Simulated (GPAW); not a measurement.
## Screening of a field by TiGe2N4 monolayer

Aim: the dipole that a field along the normal induces in TiGe2N4 monolayer.

Main program and level: GPAW 26.7.0; GPAW, PAW setups; layer in a repeated cell with vacuum, relaxation of atoms and in-plane cell, in the first sound run; inputs show where later runs differ.

## (1) Starting point

The cell holds 7 atoms: 4 N, 2 Ge and 1 Ti. Its edges and angles: a = 3.020 Å, b = 3.020 Å, c = 25.302 Å, α = 90.0°, β = 90.0°, γ = 120.0°. Vacuum lies along c.

Coordinates:

```cif
data_structure
_symmetry_space_group_name_H-M 'P 1'
_symmetry_Int_Tables_number 1
_cell_length_a 3.0200
_cell_length_b 3.0200
_cell_length_c 25.3024
_cell_angle_alpha 90.000
_cell_angle_beta 90.000
_cell_angle_gamma 120.000
_cell_volume 199.85
loop_
_atom_site_label
_atom_site_type_symbol
_atom_site_fract_x
_atom_site_fract_y
_atom_site_fract_z
_atom_site_occupancy
N1 N 0.00000 0.00000 0.35570 1
Ge2 Ge 0.33333 0.66667 0.37893 1
N3 N 0.33333 0.66667 0.45165 1
Ti4 Ti 0.00000 0.00000 0.50000 1
N5 N 0.33333 0.66667 0.54835 1
Ge6 Ge 0.33333 0.66667 0.62107 1
N7 N 0.00000 0.00000 0.64430 1
```

## (2) Relaxation

The atoms are relaxed first, since the surface dipole, and with it the work function, follows the positions of the outer layers.

The input, run.py:

```python
import json
import numpy as np
from ase import Atoms
from ase.filters import FrechetCellFilter
from ase.optimize import BFGS
from gpaw import GPAW, PW

slab = Atoms(
    ['N', 'Ge', 'N', 'Ti', 'N', 'Ge', 'N'],
    positions=[
        [0.00000, 0.00000, 9.00000],
        [-0.00000, 1.74360, 9.58776],
        [-0.00000, 1.74360, 11.42776],
        [0.00000, 0.00000, 12.65119],
        [-0.00000, 1.74360, 13.87461],
        [-0.00000, 1.74360, 15.71461],
        [0.00000, 0.00000, 16.30238]],
    cell=[[3.02, 0.0, 0.0], [-1.51, 2.6154, 0.0], [0.0, 0.0, 25.3024]],
    pbc=[True, True, True])

slab.calc = GPAW(mode=PW(600), xc='PBE', kpts={'size': (12, 12, 1), 'gamma': True},
                 occupations={'name': 'fermi-dirac', 'width': 0.05}, nbands='200%',
                 convergence={'density': 1e-05}, maxiter=200,
                 symmetry={'tolerance': 1e-3}, txt='slab.txt')
result = {}
# The in-plane cell is free; stress needs a cell that repeats along all three vectors
path = []
opt = BFGS(FrechetCellFilter(slab, mask=[1, 1, 0, 0, 0, 1]), maxstep=0.2)
opt.attach(lambda: path.append((slab.get_potential_energy(), slab.positions.tolist(), slab.get_forces().tolist())))
result['relaxed'] = bool(opt.run(fmax=0.02, steps=45))
result['path'] = path
result['cell'] = slab.cell.tolist()
print('in-plane lattice', slab.cell.cellpar().round(4)[[0, 1, 5]])
energy = slab.get_potential_energy()
fermi = slab.calc.get_fermi_level()
v = slab.calc.get_electrostatic_potential().mean((0, 1)) - fermi
n = slab.calc.get_pseudo_density().mean((0, 1))
L = slab.cell[2, 2]
z = np.arange(len(v)) * L / len(v)
low, high = slab.positions[:, 2].min(), slab.positions[:, 2].max()
below, above = np.interp([low - 6.8, high + 6.8], z, v)
slopes = [np.interp(x, z, np.gradient(v, z)) for x in (low - 6.8, high + 6.8)]
eps = np.array([[slab.calc.get_eigenvalues(k, s) for k in range(len(slab.calc.get_ibz_k_points()))]
                for s in range(slab.calc.get_number_of_spins())]) - fermi
top, bottom = eps[eps < 0].max(), eps[eps > 0].min()
dipole = slab.get_dipole_moment()[2]
print(f'energy {energy:.4f} eV, Fermi level {fermi:.4f} eV, dipole {dipole:.5f} e A')
print(f'potential 6.8 A off the faces, from the Fermi level: lower {below:.4f} eV, upper {above:.4f} eV')
print(f'slope of the potential there: lower {slopes[0]:.5f}, upper {slopes[1]:.5f} eV/A')
print(f'nearest levels on the mesh: {top:.4f} and {bottom:.4f} eV')
print('magnetic moment', round(slab.get_magnetic_moment(), 3))
result.update(energy=energy, fermi=fermi, dipole=dipole, below=below, above=above, slopes=slopes, edges=[top, bottom],
              z=z.tolist(), v=v.tolist(), n=n.tolist(), positions=slab.positions.tolist(),
              forces=slab.get_forces(apply_constraint=False).tolist(), moments=slab.get_magnetic_moments().tolist())
json.dump(result, open('result.json', 'w'))
```

Command:

```bash
> OMP_NUM_THREADS=1 OPENBLAS_NUM_THREADS=1 python run.py
```

The program printed:

```text
Step          Energy          fmax
BFGS:    0      -50.977288        2.311231
BFGS:    1      -51.105009        0.984015
BFGS:    2      -51.170780        0.364960
BFGS:    3      -51.178474        0.136766
BFGS:    4      -51.180063        0.048503
BFGS:    5      -51.179615        0.028175
BFGS:    6      -51.179654        0.037443
BFGS:    7      -51.178832        0.037321
BFGS:    8      -51.177903        0.030419
BFGS:    9      -51.177319        0.010981
in-plane lattice [  3.0221   3.0221 120.    ]
energy -51.1773 eV, Fermi level -0.7777 eV, dipole 0.00107 e A
potential 6.8 A off the faces, from the Fermi level: lower 6.3965 eV, upper 6.3984 eV
slope of the potential there: lower -0.00093, upper 0.00001 eV/A
nearest levels on the mesh: -0.6513 and 0.6951 eV
magnetic moment 0.0
```

The job ended after 17 min (1 thread of Arm Neoverse V1, shared host; peak memory 0.47 GiB).

Numbers from this step:

```yaml
dipole_along_the_normal: 0.001068 e·Å
levels_nearest_the_fermi_level_on_the_mesh: -0.6513, 0.6951 eV from the Fermi level
```

The electrostatic potential energy of an electron (without an applied field's), less the Fermi level, planar mean oscillates, so the rows of the table below give means over windows of 1.14 Å about each position, cut where the curve ends. Its maxima inside the range that stand out by 2 % of the span (Å: eV): 10.8: 1.32, 11.9: -6.57, 13.4: -6.57, 14.5: 1.32. Its minima: 9.6: -22.1, 11.5: -11.2, 12.7: -19.0, 13.8: -11.2, 15.7: -22.1.

Electrostatic potential energy of an electron (without an applied field's), less the Fermi level, planar mean against z; means over each step:

| z (Å) | electrostatic potential energy of an electron (without an applied field's), less the Fermi level, planar mean (eV) |
| --- | --- |
| 0.57 | 6.40 |
| 1.71 | 6.40 |
| 2.85 | 6.40 |
| 3.99 | 6.39 |
| 5.13 | 6.39 |
| 6.27 | 6.38 |
| 7.41 | 6.04 |
| 8.55 | -5.21 |
| 9.69 | -16.7 |
| 10.83 | -1.64 |
| 11.97 | -10.4 |
| 13.11 | -12.0 |
| 14.25 | -3.19 |
| 15.39 | -13.4 |
| 16.53 | -9.87 |
| 17.67 | 5.66 |
| 18.81 | 6.38 |
| 19.95 | 6.40 |
| 21.09 | 6.40 |
| 22.23 | 6.40 |
| 23.37 | 6.40 |
| 24.51 | 6.40 |

The pseudo valence density, planar mean by z:

| z (Å) | pseudo valence density, planar mean (e/Å³) |
| --- | --- |
| 6.0 | 1.2e-4 |
| 6.5 | 5.9e-4 |
| 7.0 | 0.00312 |
| 7.5 | 0.0168 |
| 8.0 | 0.0938 |
| 8.5 | 0.443 |
| 9.0 | 0.840 |
| 9.5 | 0.304 |
| 10.0 | 0.309 |
| 10.5 | 0.216 |
| 11.0 | 0.389 |
| 11.5 | 0.696 |
| 12.0 | 0.671 |
| 12.5 | 1.37 |
| 13.0 | 1.00 |
| 13.5 | 0.682 |
| 14.0 | 0.614 |
| 14.5 | 0.274 |
| 15.0 | 0.251 |
| 15.5 | 0.218 |
| 16.0 | 0.668 |
| 16.5 | 0.749 |
| 17.0 | 0.252 |
| 17.5 | 0.0477 |
| 18.0 | 0.00869 |
| 18.5 | 0.00165 |
| 19.0 | 3.2e-4 |
| 19.5 | 6.2e-5 |

The relaxation lowered the energy of the cell by 0.200 eV (energies extrapolated to zero smearing; the optimiser's log prints free energies). The largest force left on a free atom is 0.011 eV/Å.

## (3) The slab's potential

With the geometry fixed, the planar mean of the potential gives the vacuum level on each side.

This step: GPAW, PAW setups; slab in vacuum (GPAW 26.7.0).

The cell differs from the one that the last finished run ended in (c 25.302 → 25.407 Å).

Edit run.py of step 2 so:

```diff
@@ -3,4 +3,2 @@
 from ase import Atoms
-from ase.filters import FrechetCellFilter
-from ase.optimize import BFGS
 from gpaw import GPAW, PW
@@ -10,25 +8,18 @@
     positions=[
-        [0.00000, 0.00000, 9.00000],
-        [-0.00000, 1.74360, 9.58776],
-        [-0.00000, 1.74360, 11.42776],
-        [0.00000, 0.00000, 12.65119],
-        [-0.00000, 1.74360, 13.87461],
-        [-0.00000, 1.74360, 15.71461],
-        [0.00000, 0.00000, 16.30238]],
-    cell=[[3.02, 0.0, 0.0], [-1.51, 2.6154, 0.0], [0.0, 0.0, 25.3024]],
-    pbc=[True, True, True])
+        [-0.00000, -0.00000, 9.00000],
+        [-0.00000, 1.74483, 9.65436],
+        [-0.00000, 1.74483, 11.54687],
+        [0.00000, -0.00000, 12.70335],
+        [-0.00000, 1.74483, 13.85982],
+        [-0.00000, 1.74483, 15.75232],
+        [-0.00000, -0.00000, 16.40670]],
+    cell=[[3.02213, 0.0, 0.0], [-1.51106, 2.61724, 0.0], [0.0, 0.0, 25.4067]],
+    pbc=[True, True, False])
 
-slab.calc = GPAW(mode=PW(600), xc='PBE', kpts={'size': (12, 12, 1), 'gamma': True},
+slab.calc = GPAW(mode=PW(500), xc='PBE', kpts={'size': (12, 12, 1), 'gamma': True},
                  occupations={'name': 'fermi-dirac', 'width': 0.05}, nbands='200%',
                  convergence={'density': 1e-05}, maxiter=200,
+                 poissonsolver={'dipolelayer': 'xy'},
                  symmetry={'tolerance': 1e-3}, txt='slab.txt')
 result = {}
-# The in-plane cell is free; stress needs a cell that repeats along all three vectors
-path = []
-opt = BFGS(FrechetCellFilter(slab, mask=[1, 1, 0, 0, 0, 1]), maxstep=0.2)
-opt.attach(lambda: path.append((slab.get_potential_energy(), slab.positions.tolist(), slab.get_forces().tolist())))
-result['relaxed'] = bool(opt.run(fmax=0.02, steps=45))
-result['path'] = path
-result['cell'] = slab.cell.tolist()
-print('in-plane lattice', slab.cell.cellpar().round(4)[[0, 1, 5]])
 energy = slab.get_potential_energy()
```

The program printed:

```text
energy -49.5137 eV, Fermi level -0.7772 eV, dipole 0.00142 e A
potential 6.8 A off the faces, from the Fermi level: lower 6.3732 eV, upper 6.3773 eV
slope of the potential there: lower -0.00112, upper 0.00112 eV/A
nearest levels on the mesh: -0.6484 and 0.6941 eV
magnetic moment 0.0
```

Elapsed: 79 s, on 1 thread; peak memory 0.28 GiB.

Numbers from this step:

```yaml
dipole_along_the_normal: 0.001416 e·Å
levels_nearest_the_fermi_level_on_the_mesh: -0.6484, 0.6941 eV from the Fermi level
upper_work_function: 6.377 eV
lower_work_function: 6.373 eV
upper_ionisation_energy: 7.026 eV
```

The electrostatic potential energy of an electron (without an applied field's), less the Fermi level, planar mean oscillates, so the rows of the table below give means over windows of 1.13 Å about each position, cut where the curve ends. Its maxima inside the range that stand out by 2 % of the span (Å: eV): 10.8: 1.30, 12.0: -6.53, 13.5: -6.53, 14.6: 1.30. Its minima: 9.6: -22.1, 11.6: -11.2, 12.7: -19.0, 13.8: -11.2, 15.8: -22.1.

Table of electrostatic potential energy of an electron (without an applied field's), less the Fermi level, planar mean by z; means over each step:

| z (Å) | electrostatic potential energy of an electron (without an applied field's), less the Fermi level, planar mean (eV) |
| --- | --- |
| 0.56 | 6.37 |
| 1.69 | 6.37 |
| 2.82 | 6.37 |
| 3.95 | 6.37 |
| 5.08 | 6.37 |
| 6.21 | 6.36 |
| 7.34 | 6.13 |
| 8.47 | -2.52 |
| 9.60 | -18.3 |
| 10.73 | -1.46 |
| 11.86 | -9.13 |
| 12.99 | -13.2 |
| 14.12 | -4.59 |
| 15.25 | -9.88 |
| 16.38 | -14.0 |
| 17.52 | 4.91 |
| 18.64 | 6.33 |
| 19.77 | 6.37 |
| 20.90 | 6.37 |
| 22.04 | 6.38 |
| 23.16 | 6.38 |
| 24.29 | 6.38 |

The pseudo valence density, planar mean oscillates, so the rows of the table below give means over windows of 1 Å about each position, cut where the curve ends. Its maxima inside the range that stand out by 2 % of the span (Å: e/Å³): 9.0: 0.841, 10.2: 0.310, 11.7: 0.714, 12.8: 1.47, 13.7: 0.714, 15.2: 0.310, 16.4: 0.841. Its minima: 9.8: 0.168, 10.5: 0.213, 12.0: 0.652, 13.4: 0.652, 14.9: 0.213, 15.6: 0.168.

Pseudo valence density, planar mean against z; means over each step:

z (Å), pseudo valence density, planar mean (e/Å³) and a bar:
```
        5       0.00 
        6       0.00 
        7       0.00 
        8       0.12 ###
        9       0.67 ###################
       10       0.26 #######
       11       0.39 ###########
       12       0.79 ######################
       13       1.07 ##############################
       14       0.58 ################
       15       0.26 #######
       16       0.53 ###############
       17       0.35 ##########
       18       0.02 
       19       0.00 
       20       0.00
```

The layer is gapped, so the Fermi level lies somewhere inside the gap, set by smearing and numerics, and these work functions are no property of the material; the band edges below the vacuum level are. The potential is flat to 0.001 eV/Å where it is read, so the vacuum is wide enough.

## (4) Field on

A uniform field along the normal polarises the slab; the atoms stay fixed, so this is the electronic response alone.

Edit run.py of step 3 so:

```diff
@@ -4,2 +4,3 @@
 from gpaw import GPAW, PW
+from gpaw.external import ConstantElectricField
 
@@ -22,2 +23,3 @@
                  poissonsolver={'dipolelayer': 'xy'},
+                 external=ConstantElectricField(-0.2, [0, 0, 1]),
                  symmetry={'tolerance': 1e-3}, txt='slab.txt')
```

The program printed:

```text
energy -49.5211 eV, Fermi level -0.7777 eV, dipole -0.07360 e A
potential 6.8 A off the faces, from the Fermi level: lower 5.5345 eV, upper 7.2183 eV
slope of the potential there: lower -0.00112, upper 0.00111 eV/A
nearest levels on the mesh: -0.6481 and 0.6937 eV
magnetic moment 0.0
```

It took 4.5 min on 1 thread; peak memory 0.63 GiB.

This step gave:

```
dipole along the normal                                         : -0.07360 e·Å
levels nearest the Fermi level on the mesh                      : -0.6481, 0.6937 eV from the Fermi level
potential below the slab, the applied field's own ramp left out : 5.535 eV from the Fermi level
potential above the slab, the applied field's own ramp left out : 7.218 eV from the Fermi level
```

The electrostatic potential energy of an electron (without an applied field's), less the Fermi level, planar mean oscillates, so the rows of the table below give means over windows of 1.13 Å about each position, cut where the curve ends. Its maxima inside the range that stand out by 2 % of the span (Å: eV): 10.8: 0.947, 12.0: -6.67, 13.5: -6.39, 14.6: 1.65, 24.8: 7.22. Its minima: 9.6: -22.7, 11.6: -11.5, 12.7: -19.0, 13.8: -11.0, 15.8: -21.6.

The electrostatic potential energy of an electron (without an applied field's), less the Fermi level, planar mean by z; means over each step:

| z (Å) | electrostatic potential energy of an electron (without an applied field's), less the Fermi level, planar mean (eV) |
| --- | --- |
| 0.56 | 5.68 |
| 1.69 | 5.53 |
| 2.82 | 5.53 |
| 3.95 | 5.53 |
| 5.08 | 5.53 |
| 6.21 | 5.52 |
| 7.34 | 5.30 |
| 8.47 | -3.27 |
| 9.60 | -18.9 |
| 10.73 | -1.83 |
| 11.86 | -9.29 |
| 12.99 | -13.1 |
| 14.12 | -4.32 |
| 15.25 | -9.41 |
| 16.38 | -13.4 |
| 17.52 | 5.72 |
| 18.64 | 7.17 |
| 19.77 | 7.21 |
| 20.90 | 7.22 |
| 22.04 | 7.22 |
| 23.16 | 7.22 |
| 24.29 | 7.22 |

Force by atom:

| atom | x (eV/Å) | y (eV/Å) | z (eV/Å) | size |
| --- | --- | --- | --- | --- |
| N1 | 0.000 | 0.000 | 0.041 | 0.041 |
| Ge2 | 0.000 | 0.000 | -0.049 | 0.049 |
| N3 | -0.001 | 0.001 | 0.048 | 0.048 |
| Ti4 | 0.000 | 0.000 | -0.066 | 0.066 |
| N5 | -0.001 | 0.001 | 0.094 | 0.094 |
| Ge6 | 0.000 | 0.000 | -0.145 | 0.145 |
| N7 | 0.000 | 0.000 | 0.075 | 0.075 |

The dipole is now -0.0736 e Å, against 0.0014 in the run without a field.

## (5) Field on

Edit run.py of step 4 so:

```diff
@@ -23,3 +23,3 @@
                  poissonsolver={'dipolelayer': 'xy'},
-                 external=ConstantElectricField(-0.2, [0, 0, 1]),
+                 external=ConstantElectricField(-0.1, [0, 0, 1]),
                  symmetry={'tolerance': 1e-3}, txt='slab.txt')
```

The program printed:

```text
energy -49.5156 eV, Fermi level -0.7773 eV, dipole -0.03679 e A
potential 6.8 A off the faces, from the Fermi level: lower 5.9547 eV, upper 6.7963 eV
slope of the potential there: lower -0.00112, upper 0.00111 eV/A
nearest levels on the mesh: -0.6483 and 0.6940 eV
magnetic moment 0.0
```

Run time: 5.1 min. Hardware: 1 thread; peak memory 0.63 GiB.

This step gave:

| Quantity | Value |
| --- | --- |
| dipole along the normal | -0.03679 e·Å |
| levels nearest the Fermi level on the mesh | -0.6483, 0.6940 eV from the Fermi level |
| potential below the slab, the applied field's own ramp left out | 5.955 eV from the Fermi level |
| potential above the slab, the applied field's own ramp left out | 6.796 eV from the Fermi level |

The electrostatic potential energy of an electron (without an applied field's), less the Fermi level, planar mean oscillates, so the rows of the table below give means over windows of 1.13 Å about each position, cut where the curve ends. Its maxima inside the range that stand out by 2 % of the span (Å: eV): 10.8: 1.12, 12.0: -6.60, 13.5: -6.46, 14.6: 1.48. Its minima: 9.6: -22.4, 11.6: -11.4, 12.7: -19.0, 13.8: -11.1, 15.8: -21.9.

The electrostatic potential energy of an electron (without an applied field's), less the Fermi level, planar mean by z; means over each step:

| z (Å) | electrostatic potential energy of an electron (without an applied field's), less the Fermi level, planar mean (eV) |
| --- | --- |
| 0.56 | 6.03 |
| 1.69 | 5.96 |
| 2.82 | 5.95 |
| 3.95 | 5.95 |
| 5.08 | 5.95 |
| 6.21 | 5.94 |
| 7.34 | 5.72 |
| 8.47 | -2.89 |
| 9.60 | -18.6 |
| 10.73 | -1.64 |
| 11.86 | -9.21 |
| 12.99 | -13.1 |
| 14.12 | -4.46 |
| 15.25 | -9.65 |
| 16.38 | -13.7 |
| 17.52 | 5.32 |
| 18.64 | 6.75 |
| 19.77 | 6.79 |
| 20.90 | 6.79 |
| 22.04 | 6.79 |
| 23.16 | 6.80 |
| 24.29 | 6.80 |

Force by atom:

| atom | x (eV/Å) | y (eV/Å) | z (eV/Å) | size |
| --- | --- | --- | --- | --- |
| N1 | -0.0001 | 0.0001 | 0.0129 | 0.0129 |
| Ge2 | 0.0002 | -0.0001 | 0.0003 | 0.0004 |
| N3 | -0.0014 | 0.0008 | 0.0128 | 0.0129 |
| Ti4 | -0.0002 | 0.0002 | -0.0337 | 0.0337 |
| N5 | -0.0014 | 0.0008 | 0.0584 | 0.0585 |
| Ge6 | 0.0002 | -0.0001 | -0.0967 | 0.0967 |
| N7 | -0.0001 | 0.0001 | 0.0451 | 0.0451 |

The dipole is now -0.0368 e Å, against 0.0014 in the run without a field.

## (6) Field on

Edit run.py of step 5 so:

```diff
@@ -23,3 +23,3 @@
                  poissonsolver={'dipolelayer': 'xy'},
-                 external=ConstantElectricField(-0.1, [0, 0, 1]),
+                 external=ConstantElectricField(-0.05, [0, 0, 1]),
                  symmetry={'tolerance': 1e-3}, txt='slab.txt')
```

The program printed:

```text
energy -49.5142 eV, Fermi level -0.7772 eV, dipole -0.01840 e A
potential 6.8 A off the faces, from the Fermi level: lower 6.1649 eV, upper 6.5857 eV
slope of the potential there: lower -0.00111, upper 0.00111 eV/A
nearest levels on the mesh: -0.6484 and 0.6941 eV
magnetic moment 0.0
```

Run time: 4.8 min. Hardware: 1 thread; peak memory 0.63 GiB.

## (7) In a field

Edit run.py of step 6 so:

```diff
@@ -23,3 +23,3 @@
                  poissonsolver={'dipolelayer': 'xy'},
-                 external=ConstantElectricField(-0.05, [0, 0, 1]),
+                 external=ConstantElectricField(0.05, [0, 0, 1]),
                  symmetry={'tolerance': 1e-3}, txt='slab.txt')
```

The program printed:

```text
energy -49.5142 eV, Fermi level -0.7772 eV, dipole 0.01838 e A
potential 6.8 A off the faces, from the Fermi level: lower 6.5856 eV, upper 6.1650 eV
slope of the potential there: lower -0.00111, upper 0.00111 eV/A
nearest levels on the mesh: -0.6484 and 0.6941 eV
magnetic moment 0.0
```

The job ended after 4.8 min (1 thread; peak memory 0.63 GiB).

## (8) In a field

Edit run.py of step 7 so:

```diff
@@ -23,3 +23,3 @@
                  poissonsolver={'dipolelayer': 'xy'},
-                 external=ConstantElectricField(0.05, [0, 0, 1]),
+                 external=ConstantElectricField(0.1, [0, 0, 1]),
                  symmetry={'tolerance': 1e-3}, txt='slab.txt')
```

The program printed:

```text
energy -49.5156 eV, Fermi level -0.7773 eV, dipole 0.03678 e A
potential 6.8 A off the faces, from the Fermi level: lower 6.7962 eV, upper 5.9549 eV
slope of the potential there: lower -0.00111, upper 0.00112 eV/A
nearest levels on the mesh: -0.6483 and 0.6940 eV
magnetic moment 0.0
```

The job ended after 5.1 min (1 thread; peak memory 0.63 GiB).

The electrostatic potential energy of an electron (without an applied field's), less the Fermi level, planar mean oscillates, so the rows of the table below give means over windows of 1.13 Å about each position, cut where the curve ends. Its maxima inside the range that stand out by 2 % of the span (Å: eV): 10.8: 1.48, 12.0: -6.46, 13.5: -6.60, 14.6: 1.12. Its minima: 9.6: -21.9, 11.6: -11.1, 12.7: -19.0, 13.8: -11.4, 15.8: -22.4.

Electrostatic potential energy of an electron (without an applied field's), less the Fermi level, planar mean against z; means over each step:

| z (Å) | electrostatic potential energy of an electron (without an applied field's), less the Fermi level, planar mean (eV) |
| --- | --- |
| 0.56 | 6.73 |
| 1.69 | 6.80 |
| 2.82 | 6.80 |
| 3.95 | 6.79 |
| 5.08 | 6.79 |
| 6.21 | 6.78 |
| 7.34 | 6.55 |
| 8.47 | -2.15 |
| 9.60 | -18.0 |
| 10.73 | -1.27 |
| 11.86 | -9.05 |
| 12.99 | -13.2 |
| 14.12 | -4.73 |
| 15.25 | -10.1 |
| 16.38 | -14.4 |
| 17.52 | 4.51 |
| 18.64 | 5.91 |
| 19.77 | 5.95 |
| 20.90 | 5.95 |
| 22.04 | 5.95 |
| 23.16 | 5.95 |
| 24.29 | 5.96 |

The dipole is now 0.0368 e Å, against 0.0014 in the run without a field.

(Part 1 of 2 ends here.)

[Logs are printed without paths, hosts, clocks, repeated set-up lines and the standing remarks that a program may print on its own settings, such as how far it seeks lower states.]

[Hosts, paths, dates, database ids (printed as entryN), source tags and the programs' standing remarks are cut or masked in the printed files.]
